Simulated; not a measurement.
# Simulated STM of Ni(100)-p(2x2)-Sb, hollow site, part 2 of 2

What would an STM show on Ni(100)-p(2x2)-Sb, hollow site at several biases?

Plane-wave DFT, PBE, built-in PAW (the session's first sound run).

So far. Step 2 (Relaxing the slab): The work function of the upper face is 4.56 eV.

### 3. Band densities for the images (continued)

Band density in the ca plane at fractional y = 0.250, with atoms of Ni and Sb within 0.2 Å of it.

Values in Å⁻³, 7 rows by 16 columns, each cell a mean:
```
0.0 0.1 0.1 0.0 0.0 0.1 0.0 0.0 0.0 0.0 0.0 0.0 0.0 0.0 0.0 0.0
0.0 0.8 1.0 0.0 0.0 1.0 0.1 0.0 0.0 0.0 0.0 0.0 0.0 0.0 0.0 0.0
0.0 0.1 0.2 0.0 0.0 0.2 0.0 0.0 0.0 0.0 0.0 0.0 0.0 0.0 0.0 0.0
0.0 0.0 0.0 0.0 0.0 0.0 0.0 0.0 0.0 0.0 0.0 0.0 0.0 0.0 0.0 0.0
0.0 0.3 0.4 0.0 0.0 0.5 0.0 0.0 0.0 0.0 0.0 0.0 0.0 0.0 0.0 0.0
0.0 0.6 0.7 0.0 0.0 0.8 0.1 0.0 0.0 0.0 0.0 0.0 0.0 0.0 0.0 0.0
0.0 0.0 0.0 0.0 0.0 0.0 0.0 0.0 0.0 0.0 0.0 0.0 0.0 0.0 0.0 0.0
```
Columns run along c (16.0 Å, from fractional 0.27 to 0.93 of the cell), rows up along a (5.0 Å). Atoms in or near the plane, at fractional coordinates: Ni at (0.35, 0.25), Ni at (0.35, 0.75), Ni at (0.49, 0.25), Ni at (0.50, 0.75), Sb at (0.64, 0.25).

By hand: a state at energy E under a flat barrier decays with κ = 0.512 √(barrier in eV) Å⁻¹. For the window at +0.1 V the mean barrier is 4.56 − (+0.05) = 4.51 eV, so κ = 1.09 Å⁻¹ for states at the zone centre; the fit gives 1.21 Å⁻¹. It is larger, as for states with momentum along the surface, which decay faster.

Over the biases and setpoints the corrugation runs from 0.81 to 1.1 Å.

### 4. The same run with other settings

A run with a changed input: it repeats the earlier run that gave the images with kpoints.mp_grid.grid from [12, 12, 1] to [3, 3, 1]; its output block differs too.

File input.yaml:

```yaml
crystal:
  lattice:
    - [4.9780317396, 0.0, 0.0]
    - [0.0, 4.9780317396, 0.0]
    - [0.0, 0.0, 24.3038517732]
  atoms:
    - { symbol: Ni, position: [0.25, 0.25, 0.3497388019], spin: 0.7 }
    - { symbol: Ni, position: [0.25, 0.75, 0.3497388019], spin: 0.7 }
    - { symbol: Ni, position: [0.75, 0.25, 0.3497388019], spin: 0.7 }
    - { symbol: Ni, position: [0.75, 0.75, 0.3497388019], spin: 0.7 }
    - { symbol: Ni, position: [0.0, 0.0, 0.4221553067], spin: 0.7 }
    - { symbol: Ni, position: [0.0, 0.5, 0.4221553067], spin: 0.7 }
    - { symbol: Ni, position: [0.5, 0.0, 0.4221553067], spin: 0.7 }
    - { symbol: Ni, position: [0.5, 0.5, 0.4221553067], spin: 0.7 }
    - { symbol: Ni, position: [0.25, 0.25, 0.4949513014], spin: 0.7 }
    - { symbol: Ni, position: [0.25, 0.75, 0.4954818894], spin: 0.7 }
    - { symbol: Ni, position: [0.75, 0.25, 0.4954818894], spin: 0.7 }
    - { symbol: Ni, position: [0.75, 0.75, 0.4940515988], spin: 0.7 }
    - { symbol: Ni, position: [-0.0046323278, -0.0046323278, 0.5664529916], spin: 0.7 }
    - { symbol: Ni, position: [-0.0046323278, 0.5046323278, 0.5664529916], spin: 0.7 }
    - { symbol: Ni, position: [0.5046323278, -0.0046323278, 0.5664529916], spin: 0.7 }
    - { symbol: Ni, position: [0.5046323278, 0.5046323278, 0.5664529916], spin: 0.7 }
    - { symbol: Sb, position: [0.25, 0.25, 0.6394368606] }
magnetization:
  spin_polarized: true
kpoints:
  mp_grid: { grid: [3, 3, 1] }
hamiltonian:
  xc: pbe
scf:
  occupations: { method: fermi_dirac, width: 0.05 }
  convergence: { dr2_threshold: 1.0e-09 }
  n_extra_bands: 33
efield:
  axis: 3
  dipole_correction: true
  ramp_position: 0.97
  ramp_width: 0.06
output:
  band_densities: [{ e_range: [-0.5, 0] }, { e_range: [0, 0.5] }]
  write_potential: true
  write_density: true
  volumetric_format: npy
```

The run is started by

```
$ dft run input.yaml --threads 4 --pin off --max-ram 12288MiB --backend cpu --events-out ev --progress --plain --runs-dir out
```

It took 67 s on 4 threads of Arm Neoverse V1, shared host; peak memory 2.5 GiB.

| quantity | this run | earlier run | difference |
| --- | --- | --- | --- |
| work function, upper face (eV) | 4.589 | 4.565 | 0.024 |
| work function, lower face (eV) | 4.914 | 4.911 | 0.0026 |
| dipole along the normal (e·Å) | 0.04441 | 0.04739 | -0.0030 |
| total moment (μB) | 10.18 | 9.632 | 0.55 |
| decay constant at -0.5 V (Å⁻¹) | 1.185 | 1.205 | -0.020 |
| decay constant at +0.5 V (Å⁻¹) | 1.148 | 1.129 | 0.019 |

What moves beyond 0.01 in its unit (for the dipole 0.5 % and 5e-5 e·Å): total moment (+0.551 μB), dipole along the normal (-0.00298 e·Å), work function, upper face (+0.0244 eV), decay constant at -0.5 V (-0.0195 Å⁻¹) and decay constant at +0.5 V (+0.0191 Å⁻¹).

The change shows in the results, which are not taken further.

### 5. Varying the input

Another changed input: it repeats the earlier run that gave the images with scf.convergence.dr2_threshold from 1e-09 to 0.0001; its output block differs too.

Changes to input.yaml since step 4:

```diff
@@ -26,3 +26,3 @@
 kpoints:
-  mp_grid: { grid: [3, 3, 1] }
+  mp_grid: { grid: [12, 12, 1] }
 hamiltonian:
@@ -31,3 +31,3 @@
   occupations: { method: fermi_dirac, width: 0.05 }
-  convergence: { dr2_threshold: 1.0e-09 }
+  convergence: { dr2_threshold: 0.0001 }
   n_extra_bands: 33
```

It took 8.2 min on 4 threads; peak memory 6.7 GiB; 32 min of CPU time.

| quantity | this run | earlier run | difference |
| --- | --- | --- | --- |
| work function, upper face (eV) | 4.569 | 4.565 | 0.0037 |
| work function, lower face (eV) | 4.905 | 4.911 | -0.0059 |
| dipole along the normal (e·Å) | 0.04606 | 0.04739 | -0.0013 |
| total moment (μB) | 9.632 | 9.632 | 7.1e-4 |
| decay constant at -0.5 V (Å⁻¹) | 1.205 | 1.205 | 1.8e-4 |
| decay constant at +0.5 V (Å⁻¹) | 1.129 | 1.129 | 1.9e-4 |

What moves beyond 0.01 in its unit (for the dipole 0.5 % and 5e-5 e·Å): dipole along the normal (-0.00133 e·Å).

The change shows in the results, which are not taken further.

### 6. What came out

```
work function                                                       : 4.56 eV
filled states, sample bias -0.1 V, setpoint the mean density at 4 Å : corrugation 0.90 Å, highest over Sb
filled states, sample bias -0.5 V, setpoint the mean density at 4 Å : corrugation 1.0 Å, highest over Sb
filled states, sample bias -1 V, setpoint the mean density at 4 Å   : corrugation 1.1 Å, highest over Sb
empty states, sample bias +0.1 V, setpoint the mean density at 4 Å  : corrugation 0.81 Å, highest over Sb
empty states, sample bias +0.5 V, setpoint the mean density at 4 Å  : corrugation 0.86 Å, highest over Sb
empty states, sample bias +1 V, setpoint the mean density at 4 Å    : corrugation 0.94 Å, highest over Sb
```

**Reading.** The bright spots lie over Sb in the filled states and over Sb in the empty states, with corrugations from 0.81 to 1.1 Å. Between 3 and 5 Å the density falls as exp(−2κz) with κ from 1.11 to 1.23 Å⁻¹, so the current drops by a factor of 9.1 to 12 per ångström. A spin-polarised tip changes the corrugation; over all biases run the largest change is from 1.0 to 0.99 Å. Windows of 0.1 eV or less hold few states of the mesh, so their images are sensitive to sampling. The Tersoff-Hamann model takes an s-wave tip and leaves out forces between tip and sample. Images nearer than 3 Å are at the edge of what it can describe. The in-plane cell was held at the value typed in, not relaxed. The magnetic order is the one reached from the typed start; other orders were not compared. Spin-orbit coupling is left out, which matters for the bands of elements this heavy.

[Logs are printed without paths, hosts, clocks, repeated set-up lines and the standing remarks that a program may print on its own settings, such as how far it seeks lower states.]

[Hosts, paths, dates, database ids (printed as entryN), source tags and the programs' standing remarks are cut or masked in the printed files.]
